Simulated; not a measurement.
# Dielectric response of BaF2 (110) films, part 3 of 5

How well do thin fluorite BaF2 (110) films screen a perpendicular field?

Plane-wave DFT, PBE, built-in PAW (the session's first sound run).

So far. Step 8 (Response with the atoms relaxed, 12 atoms, units 4): The induced dipole is that of a conductor 8.39 Å thick. Step 9 (Relaxation, 18 atoms, units 6): The gap is 5.59 eV, with the valence edge 6.39 eV and the conduction edge 0.80 eV under the upper vacuum level.

## (10) Atoms held, 18 atoms, units 6, field 0.05 V/Å

Contents of input.yaml:

```yaml
crystal:
  lattice:
    - [4.38406204, 0.0, 0.0]
    - [0.0, 6.2, 0.0]
    - [0.0, 0.0, 28.9601551084]
  atoms:
    - { symbol: Ba, position: [0.5, 0.5, 0.3135762323] }
    - { symbol: F, position: [0.0, 0.7340620821, 0.3104343151] }
    - { symbol: F, position: [0.0, 0.2659379179, 0.3104343151] }
    - { symbol: Ba, position: [0.0, 0.0, 0.3821222726] }
    - { symbol: F, position: [0.5, 0.2528527214, 0.3852975605] }
    - { symbol: F, position: [0.5, 0.7471472786, 0.3852975605] }
    - { symbol: Ba, position: [0.5, 0.5, 0.463026008] }
    - { symbol: F, position: [0.0, 0.7513178516, 0.4611102067] }
    - { symbol: F, position: [0.0, 0.2486821484, 0.4611102067] }
    - { symbol: Ba, position: [0.0, 0.0, 0.5369739906] }
    - { symbol: F, position: [0.5, 0.2513178527, 0.5388897917] }
    - { symbol: F, position: [0.5, 0.7486821473, 0.5388897917] }
    - { symbol: Ba, position: [0.5, 0.5, 0.617877727] }
    - { symbol: F, position: [0.0, 0.7528527237, 0.6147024404] }
    - { symbol: F, position: [0.0, 0.2471472763, 0.6147024404] }
    - { symbol: Ba, position: [0.0, 0.0, 0.6864237694] }
    - { symbol: F, position: [0.5, 0.2340620837, 0.6895656857] }
    - { symbol: F, position: [0.5, 0.7659379163, 0.6895656857] }
kpoints:
  mp_grid: { grid: [6, 4, 1] }
hamiltonian:
  xc: pbe
scf:
  occupations: { method: fixed }
  convergence: { dr2_threshold: 1.0e-10 }
efield:
  axis: 3
  dipole_correction: true
  ramp_position: 0.97
  ramp_width: 0.06
  amplitude: 0.05
output:
  write_potential: true
  write_density: true
  volumetric_format: npy
```

On the command line:

```bash
$ dft run input.yaml --threads 8 --pin off --max-ram 12288MiB --backend cpu --events-out ev --progress --plain --runs-dir out
```

Numbers of over 12 decimals in the logs are rounded to 6 here.

Output:

```text
[...]
Crystal: 18 atoms, lattice volume = 787.171 Å³
Basis set: ecut = 420 eV, 15419 PW (Γ)
Bands: 90, of which v1, the nominal top of the filled ones, is band 72 counted from 1 (71 counted from 0)
Symmetry: 4 space group operations
k-points: 12 of 24
[...]
k-point 0: bands = [... 68 lower, -2.1037, -2.0214, -1.9725, -1.7935, 3.5064, 3.8975, 4.4899, 4.9305, ... 14 higher]
  k-point 1: bands = [... 68 lower, -2.1259, -2.1234, -1.9360, -1.9056, 3.7484, 4.1485, 4.7673, 5.1140, ... 14 higher]
  k-point 2: bands = [... 68 lower, -2.1910, -2.1306, -1.9955, -1.9038, 4.1951, 4.5870, 4.7018, 5.1033, ... 14 higher]
  k-point 11: bands = [... 68 lower, -2.1469, -2.1248, -2.0718, -2.0559, 5.2619, 5.2912, 5.4317, 5.5265, ... 14 higher]
[key lines of the parts left out:]
SCF converged after 13 iterations
Free energy (F): -45433.054748 eV
Fermi energy:    -1.792685 eV
Dipole field:    D = 0.013560 V/Å  (p = 0.058989 e·Å, saw-weighted, corrected)
```

It took 35 s on 8 threads of Arm Neoverse N1, shared host; peak memory 2.9 GiB.

The dipole is 0.0590 e·Å, and the gap on the mesh 5.299 eV.

## (11) Single point, 18 atoms, units 6, field -0.05 V/Å

input.yaml: that of step 10 with these lines changed.

```diff
@@ -36,3 +36,3 @@
   ramp_width: 0.06
-  amplitude: 0.05
+  amplitude: -0.05
 output:
```

Output:

```text
[...]
Crystal: 18 atoms, lattice volume = 787.171 Å³
Basis set: ecut = 420 eV, 15419 PW (Γ)
Bands: 90, of which v1, the nominal top of the filled ones, is band 72 counted from 1 (71 counted from 0)
Symmetry: 4 space group operations
k-points: 12 of 24
[...]
k-point 0: bands = [... 68 lower, -2.1037, -2.0214, -1.9725, -1.7935, 3.5062, 3.8977, 4.4894, 4.9304, ... 14 higher]
  k-point 1: bands = [... 68 lower, -2.1259, -2.1234, -1.9360, -1.9055, 3.7482, 4.1486, 4.7668, 5.1139, ... 14 higher]
  k-point 2: bands = [... 68 lower, -2.1910, -2.1306, -1.9955, -1.9038, 4.1952, 4.5869, 4.7013, 5.1039, ... 14 higher]
  k-point 11: bands = [... 68 lower, -2.1469, -2.1248, -2.0718, -2.0559, 5.2620, 5.2910, 5.4316, 5.5267, ... 14 higher]
[key lines of the parts left out:]
SCF converged after 13 iterations
Free energy (F): -45433.054748 eV
Fermi energy:    -1.792666 eV
Dipole field:    D = -0.013559 V/Å  (p = -0.058985 e·Å, saw-weighted, corrected)
```

Run time: 35 s. Hardware: 8 threads; peak memory 2.9 GiB.

The dipole is -0.0590 e·Å, and the gap on the mesh 5.299 eV.

## (12) Response with the atoms held, 18 atoms, units 6

This step: plane-wave DFT, PBE, built-in PAW; response to a field along the normal, atoms held.

Local field over the applied field, running mean. From the potentials at -0.05 and 0.05 V/Å; running mean over 2.192 Å, taken twice. The local field over applied field by z:

z (Å), local field over applied field and a bar from the least value:
```
      4.5      0.999 ##############################
      5.0      0.998 ##############################
      5.5      0.992 ##############################
      6.0      0.977 #############################
      6.5      0.940 ###########################
      7.0      0.871 ########################
      7.5      0.772 ###################
      8.0      0.657 #############
      8.5      0.548 #######
      9.0      0.465 ###
      9.5      0.416 #
     10.0      0.399 
     10.5      0.401 
     11.0      0.411 #
     11.5      0.423 #
     12.0      0.431 ##
     12.5      0.433 ##
     13.0      0.431 ##
     13.5      0.426 #
     14.0      0.423 #
     14.5      0.421 #
     15.0      0.423 #
     15.5      0.427 #
     16.0      0.431 ##
     16.5      0.433 ##
     17.0      0.431 ##
     17.5      0.422 #
     18.0      0.410 #
     18.5      0.401 
     19.0      0.400 
     19.5      0.419 #
     20.0      0.470 ####
     20.5      0.556 ########
     21.0      0.666 #############
     21.5      0.781 ###################
     22.0      0.878 ########################
     22.5      0.943 ###########################
     23.0      0.979 #############################
     23.5      0.993 ##############################
     24.0      0.998 ##############################
     24.5      0.999 ##############################
```

The induced dipole is that of a conductor 7.85 Å thick.

## (13) Relaxing the slab, 27 atoms, units 9

This step: plane-wave DFT, PBE, built-in PAW.

System of this step: BaF2 (110), 9 units. The cell holds 27 atoms: 9 Ba and 18 F. Cell: a = 4.384 Å, b = 6.200 Å, c = 35.536 Å, α = 90.0°, β = 90.0°, γ = 90.0°. It derives from BaF2 (fluorite BaF2). Vacuum lies along c.

The next thickness, treated alike, so that differences show the interior and the faces cancel.

Contents of input.yaml:

```yaml
crystal:
  lattice:
    - [4.38406204, 0.0, 0.0]
    - [0.0, 6.2, 0.0]
    - [0.0, 0.0, 35.5362481734]
  atoms:
    - { symbol: Ba, position: [0.5, 0.5, 0.2532625266] }
    - { symbol: F, position: [0.0, 0.75, 0.2532625266] }
    - { symbol: F, position: [0.0, 0.25, 0.2532625266] }
    - { symbol: Ba, position: [0.0, 0.0, 0.314946895] }
    - { symbol: F, position: [0.5, 0.25, 0.314946895] }
    - { symbol: F, position: [0.5, 0.75, 0.314946895] }
    - { symbol: Ba, position: [0.5, 0.5, 0.3766312633] }
    - { symbol: F, position: [0.0, 0.75, 0.3766312633] }
    - { symbol: F, position: [0.0, 0.25, 0.3766312633] }
    - { symbol: Ba, position: [0.0, 0.0, 0.4383156317] }
    - { symbol: F, position: [0.5, 0.25, 0.4383156317] }
    - { symbol: F, position: [0.5, 0.75, 0.4383156317] }
    - { symbol: Ba, position: [0.5, 0.5, 0.5] }
    - { symbol: F, position: [0.0, 0.75, 0.5] }
    - { symbol: F, position: [0.0, 0.25, 0.5] }
    - { symbol: Ba, position: [0.0, 0.0, 0.5616843683] }
    - { symbol: F, position: [0.5, 0.25, 0.5616843683] }
    - { symbol: F, position: [0.5, 0.75, 0.5616843683] }
    - { symbol: Ba, position: [0.5, 0.5, 0.6233687367] }
    - { symbol: F, position: [0.0, 0.75, 0.6233687367] }
    - { symbol: F, position: [0.0, 0.25, 0.6233687367] }
    - { symbol: Ba, position: [0.0, 0.0, 0.685053105] }
    - { symbol: F, position: [0.5, 0.25, 0.685053105] }
    - { symbol: F, position: [0.5, 0.75, 0.685053105] }
    - { symbol: Ba, position: [0.5, 0.5, 0.7467374734] }
    - { symbol: F, position: [0.0, 0.75, 0.7467374734] }
    - { symbol: F, position: [0.0, 0.25, 0.7467374734] }
kpoints:
  mp_grid: { grid: [6, 4, 1] }
hamiltonian:
  xc: pbe
scf:
  occupations: { method: fixed }
  convergence: { dr2_threshold: 1.0e-09 }
efield:
  axis: 3
  dipole_correction: true
  ramp_position: 0.97
  ramp_width: 0.06
relax:
  f_tol: 0.003
  max_steps: 100
output:
  eigenvalues: true
  dos: { projected: true, e_range: [-7, 7] }
  write_potential: true
  write_density: true
  volumetric_format: npy
checkpoint:
  write: rel9.run
  compress: false
  write_wavefunctions: false
```

Output:

```text
[...]
Crystal: 27 atoms, lattice volume = 965.917 Å³
Basis set: ecut = 420 eV, 18889 PW (Γ), exchange–correlation on 60×90×480 points (8 copies of the dense FFT grid, shifted against one another)
Bands: 135, of which v1, the nominal top of the filled ones, is band 108 counted from 1 (107 counted from 0)
Symmetry: 4 space group operations
k-points: 12 of 24
[...]
- { symbol: Ba, position: [0.500000, 0.500000, 0.624374] }
[...]
- { symbol: Ba, position: [0, 1.5885802180786909e-18, 0.689773] }
    - { symbol: F, position: [0.500000, 0.252785, 0.687435] }
    - { symbol: F, position: [0.500000, 0.747215, 0.687435] }
    - { symbol: Ba, position: [0.500000, 0.500000, 0.745912] }
    - { symbol: F, position: [0, 0.734051, 0.748349] }
    - { symbol: F, position: [0, 0.265949, 0.748349] }
[key lines of the parts left out:]
SCF converged after 6 iterations
Free energy (F): -68150.270847 eV
Fermi energy:    -0.887263 eV
Dipole field:    D = 0.000000 V/Å  (p = 0.000000 e·Å, saw-weighted, corrected)
Work function:   Φ+ = 6.3756 eV   Φ− = 6.3755 eV
```

Elapsed: 7.3 min, on 8 threads; peak memory 4.8 GiB.

Step by step:

| step | energy less that of the first step (eV) | largest force component (eV/Å) |
| --- | --- | --- |
| 1 | 0.0000 | 0.6405 |
| 2 | 0.0166 | 0.9940 |
| 3 | -0.2206 | 0.2016 |
| 4 | -0.2183 | 0.2891 |
| 5 | -0.2324 | 0.0215 |
| 6 | -0.2350 | 0.0096 |
| 7 | -0.2351 | 0.0043 |
| 8 | -0.2351 | 0.0010 |

Relaxation steps 2, 4 were tried and not accepted.

Forces are held to the 4 operations that the run works with; a distortion that breaks them can't arise in this run.

The atoms that moved most (Å):

| atom | dx | dy | dz | length |
| --- | --- | --- | --- | --- |
| Ba22 | 0.000 | 0.000 | 0.168 | 0.168 |
| Ba4 | 0.000 | 0.000 | -0.168 | 0.168 |
| F27 | 0.000 | 0.099 | 0.057 | 0.114 |
| F26 | 0.000 | -0.099 | 0.057 | 0.114 |
| F2 | 0.000 | -0.099 | -0.057 | 0.114 |
| F3 | 0.000 | 0.099 | -0.057 | 0.114 |
| F24 | 0.000 | -0.017 | 0.085 | 0.086 |
| F23 | 0.000 | 0.017 | 0.085 | 0.086 |

Running mean over 2.192 Å of the planar mean; the ramp of the sawtooth is left out. Table of electron's electrostatic potential energy less the highest filled level by z:

| z (Å) | electron's electrostatic potential energy less the highest filled level (eV) |
| --- | --- |
| 4 | 6.38 |
| 5 | 6.38 |
| 6 | 6.37 |
| 7 | 6.15 |
| 8 | 3.11 |
| 9 | 0.523 |
| 10 | -0.335 |
| 11 | 0.0852 |
| 12 | 0.653 |
| 13 | 0.515 |
| 14 | 0.336 |
| 15 | 0.274 |
| 16 | 0.350 |
| 17 | 0.438 |
| 18 | 0.368 |
| 19 | 0.448 |
| 20 | 0.282 |
| 21 | 0.337 |
| 22 | 0.358 |
| 23 | 0.666 |
| 24 | 0.444 |
| 25 | -0.226 |
| 26 | -0.0725 |
| 27 | 1.30 |
| 28 | 5.06 |
| 29 | 6.33 |
| 30 | 6.37 |
| 31 | 6.38 |
| 32 | 6.38 |

The relaxation took 8 steps and lowered the energy by 0.24 eV; the largest force on the free atoms ends at 0.0010 eV/Å.

The gap is 5.59 eV, with the valence edge 6.38 eV and the conduction edge 0.79 eV under the upper vacuum level.

## (14) Single point, 27 atoms, units 9, field 0.05 V/Å

Contents of input.yaml:

```yaml
crystal:
  lattice:
    - [4.38406204, 0.0, 0.0]
    - [0.0, 6.2, 0.0]
    - [0.0, 0.0, 35.5362481734]
  atoms:
    - { symbol: Ba, position: [0.5, 0.5, 0.254088245] }
    - { symbol: F, position: [0.0, 0.7340513157, 0.2516506034] }
    - { symbol: F, position: [0.0, 0.2659486843, 0.2516506034] }
    - { symbol: Ba, position: [0.0, 0.0, 0.310226811] }
    - { symbol: F, position: [0.5, 0.2527853738, 0.3125651203] }
    - { symbol: F, position: [0.5, 0.7472146262, 0.3125651203] }
    - { symbol: Ba, position: [0.5, 0.5, 0.3756259428] }
    - { symbol: F, position: [0.0, 0.7513692449, 0.3746084859] }
    - { symbol: F, position: [0.0, 0.2486307551, 0.3746084859] }
    - { symbol: Ba, position: [0.0, 0.0, 0.4371425792] }
    - { symbol: F, position: [0.5, 0.2511998292, 0.4375419531] }
    - { symbol: F, position: [0.5, 0.7488001708, 0.4375419531] }
    - { symbol: Ba, position: [0.5, 0.5, 0.5] }
    - { symbol: F, position: [0.0, 0.7513628637, 0.4999999998] }
    - { symbol: F, position: [0.0, 0.2486371363, 0.4999999998] }
    - { symbol: Ba, position: [0.0, 0.0, 0.5628574207] }
    - { symbol: F, position: [0.5, 0.2511998296, 0.5624580467] }
    - { symbol: F, position: [0.5, 0.7488001704, 0.5624580467] }
    - { symbol: Ba, position: [0.5, 0.5, 0.6243740573] }
    - { symbol: F, position: [0.0, 0.751369245, 0.6253915141] }
    - { symbol: F, position: [0.0, 0.248630755, 0.6253915141] }
    - { symbol: Ba, position: [0.0, 0.0, 0.6897731891] }
    - { symbol: F, position: [0.5, 0.2527853739, 0.6874348798] }
    - { symbol: F, position: [0.5, 0.7472146261, 0.6874348798] }
    - { symbol: Ba, position: [0.5, 0.5, 0.7459117552] }
    - { symbol: F, position: [0.0, 0.7340513158, 0.7483493967] }
    - { symbol: F, position: [0.0, 0.2659486842, 0.7483493967] }
kpoints:
  mp_grid: { grid: [6, 4, 1] }
hamiltonian:
  xc: pbe
scf:
  occupations: { method: fixed }
  convergence: { dr2_threshold: 1.0e-10 }
efield:
  axis: 3
  dipole_correction: true
  ramp_position: 0.97
  ramp_width: 0.06
  amplitude: 0.05
output:
  write_potential: true
  write_density: true
  volumetric_format: npy
```

Output:

```text
[...]
Crystal: 27 atoms, lattice volume = 965.917 Å³
Basis set: ecut = 420 eV, 18889 PW (Γ)
Bands: 135, of which v1, the nominal top of the filled ones, is band 108 counted from 1 (107 counted from 0)
Symmetry: 4 space group operations
k-points: 12 of 24
[...]
k-point 0: bands = [... 104 lower, -1.0731, -1.0174, -0.8825, -0.7029, 4.4378, 4.9684, 5.4436, 5.7152, ... 23 higher]
  k-point 1: bands = [... 104 lower, -1.1774, -1.0354, -0.8460, -0.8155, 4.6789, 5.2201, 5.7295, 6.0513, ... 23 higher]
  k-point 2: bands = [... 104 lower, -1.1731, -1.1154, -0.9054, -0.8136, 5.1244, 5.6335, 5.6585, 6.1772, ... 23 higher]
  k-point 11: bands = [... 104 lower, -1.0579, -1.0351, -0.9824, -0.9674, 6.1888, 6.2456, 6.3623, 6.4006, ... 23 higher]
[key lines of the parts left out:]
SCF converged after 13 iterations
Free energy (F): -68150.273769 eV
Fermi energy:    -0.702123 eV
Dipole field:    D = 0.016441 V/Å  (p = 0.087763 e·Å, saw-weighted, corrected)
```

It took 77 s on 8 threads; peak memory 5 GiB.

The dipole is 0.0878 e·Å, and the gap on the mesh 5.140 eV.

## (15) Single point, 27 atoms, units 9, field -0.05 V/Å

input.yaml: that of step 14 with these lines changed.

```diff
@@ -45,3 +45,3 @@
   ramp_width: 0.06
-  amplitude: 0.05
+  amplitude: -0.05
 output:
```

Output:

```text
[...]
Crystal: 27 atoms, lattice volume = 965.917 Å³
Basis set: ecut = 420 eV, 18889 PW (Γ)
Bands: 135, of which v1, the nominal top of the filled ones, is band 108 counted from 1 (107 counted from 0)
Symmetry: 4 space group operations
k-points: 12 of 24
[...]
k-point 0: bands = [... 104 lower, -1.0731, -1.0174, -0.8825, -0.7029, 4.4378, 4.9684, 5.4436, 5.7152, ... 23 higher]
  k-point 1: bands = [... 104 lower, -1.1774, -1.0354, -0.8460, -0.8155, 4.6789, 5.2201, 5.7295, 6.0513, ... 23 higher]
  k-point 2: bands = [... 104 lower, -1.1731, -1.1154, -0.9054, -0.8136, 5.1244, 5.6335, 5.6585, 6.1772, ... 23 higher]
  k-point 11: bands = [... 104 lower, -1.0579, -1.0351, -0.9824, -0.9674, 6.1888, 6.2456, 6.3623, 6.4006, ... 23 higher]
[key lines of the parts left out:]
SCF converged after 13 iterations
Free energy (F): -68150.273769 eV
Fermi energy:    -0.702123 eV
Dipole field:    D = -0.016441 V/Å  (p = -0.087763 e·Å, saw-weighted, corrected)
```

Run time: 77 s. Hardware: 8 threads; peak memory 5 GiB.

The dipole is -0.0878 e·Å, and the gap on the mesh 5.140 eV.

## (16) Response with the atoms held, 27 atoms, units 9

This step: plane-wave DFT, PBE, built-in PAW; response to a field along the normal, atoms held.

Local field over the applied field, running mean. From the potentials at -0.05 and 0.05 V/Å; running mean over 2.192 Å, taken twice. Table of local field over applied field by z:

| z (Å) | local field over applied field |
| --- | --- |
| 4 | 1.000 |
| 5 | 0.997 |
| 6 | 0.974 |
| 7 | 0.862 |
| 8 | 0.645 |
| 9 | 0.459 |
| 10 | 0.399 |
| 11 | 0.412 |
| 12 | 0.431 |
| 13 | 0.430 |
| 14 | 0.425 |
| 15 | 0.424 |
| 16 | 0.426 |
| 17 | 0.427 |
| 18 | 0.426 |
| 19 | 0.427 |
| 20 | 0.425 |
| 21 | 0.424 |
| 22 | 0.427 |
| 23 | 0.432 |
| 24 | 0.424 |
| 25 | 0.403 |
| 26 | 0.412 |
| 27 | 0.531 |
| 28 | 0.753 |
| 29 | 0.930 |
| 30 | 0.990 |
| 31 | 0.999 |

The induced dipole is that of a conductor 11.69 Å thick.

## (17) Field on, atoms free, 27 atoms, units 9, field 0.05 V/Å

This step: plane-wave DFT, PBE, built-in PAW.

The same pair of relaxations in the field for this thickness.

input.yaml: that of step 15 with these lines changed.

```diff
@@ -45,3 +45,6 @@
   ramp_width: 0.06
-  amplitude: -0.05
+  amplitude: 0.05
+relax:
+  f_tol: 0.0006
+  max_steps: 70
 output:
```

Output:

```text
[...]
Crystal: 27 atoms, lattice volume = 965.917 Å³
Basis set: ecut = 420 eV, 18889 PW (Γ), exchange–correlation on 60×90×480 points (8 copies of the dense FFT grid, shifted against one another)
Bands: 135, of which v1, the nominal top of the filled ones, is band 108 counted from 1 (107 counted from 0)
Symmetry: 4 space group operations
k-points: 12 of 24
[...]
- { symbol: Ba, position: [0, 0, 0.562943] }
[...]
- { symbol: Ba, position: [0.500000, 0.500000, 0.624476] }
[...]
- { symbol: Ba, position: [0, 0, 0.689844] }
    - { symbol: F, position: [0.500000, 0.252868, 0.687427] }
    - { symbol: F, position: [0.500000, 0.747132, 0.687427] }
    - { symbol: Ba, position: [0.500000, 0.500000, 0.746037] }
    - { symbol: F, position: [0, 0.733968, 0.748240] }
    - { symbol: F, position: [0, 0.266032, 0.748240] }
[key lines of the parts left out:]
SCF converged after 6 iterations
Free energy (F): -68150.274303 eV
Fermi energy:    -0.846941 eV
Dipole field:    D = 0.025890 V/Å  (p = 0.138199 e·Å, saw-weighted, corrected)
```

It took 3 min on 8 threads; peak memory 4.9 GiB; 24 min of CPU time.

No atom moved by 0.005 Å in the relaxation.

The relaxation took 4 steps and lowered the energy by 0.0013 eV; the largest force on the free atoms ends at 4.1e-4 eV/Å.

The dipole is 0.138 e·Å, and the gap on the mesh 5.445 eV.

## (18) Field on, atoms free, 27 atoms, units 9, field -0.05 V/Å

The opposite sign, again from the field-free geometry; the difference of the two cancels what relaxes without a field.

input.yaml: that of step 17 with these lines changed.

```diff
@@ -45,3 +45,3 @@
   ramp_width: 0.06
-  amplitude: 0.05
+  amplitude: -0.05
 relax:
```

Output:

```text
[...]
Crystal: 27 atoms, lattice volume = 965.917 Å³
Basis set: ecut = 420 eV, 18889 PW (Γ), exchange–correlation on 60×90×480 points (8 copies of the dense FFT grid, shifted against one another)
Bands: 135, of which v1, the nominal top of the filled ones, is band 108 counted from 1 (107 counted from 0)
Symmetry: 4 space group operations
k-points: 12 of 24
[...]
- { symbol: Ba, position: [0, 0, 0.562768] }
[...]
- { symbol: Ba, position: [0.500000, 0.500000, 0.624268] }
[...]
- { symbol: Ba, position: [0, 0, 0.689699] }
    - { symbol: F, position: [0.500000, 0.252686, 0.687439] }
    - { symbol: F, position: [0.500000, 0.747314, 0.687439] }
    - { symbol: Ba, position: [0.500000, 0.500000, 0.745785] }
    - { symbol: F, position: [0, 0.734113, 0.748455] }
    - { symbol: F, position: [0, 0.265887, 0.748455] }
[key lines of the parts left out:]
SCF converged after 6 iterations
Free energy (F): -68150.274303 eV
Fermi energy:    -0.846935 eV
Dipole field:    D = -0.025891 V/Å  (p = -0.138206 e·Å, saw-weighted, corrected)
```

The job ended after 3 min (8 threads; peak memory 4.8 GiB).

Hardly anything moved in the relaxation; the energy changed by under 0.2 meV an atom.

The relaxation took 4 steps and lowered the energy by 0.0013 eV; the largest force on the free atoms ends at 4.2e-4 eV/Å.

The dipole is -0.138 e·Å, and the gap on the mesh 5.445 eV.

[end of part 3 of 5]

[Logs are printed without paths, hosts, clocks, repeated set-up lines and the standing remarks that a program may print on its own settings, such as how far it seeks lower states.]

[Hosts, paths, dates, database ids (printed as entryN), source tags and the programs' standing remarks are cut or masked in the printed files.]

[Maps of the electrostatic potential energy from the program leave out the sawtooth potential of an applied field or a dipole correction, so their vacuum need not be flat; planar profiles and work functions include it.]
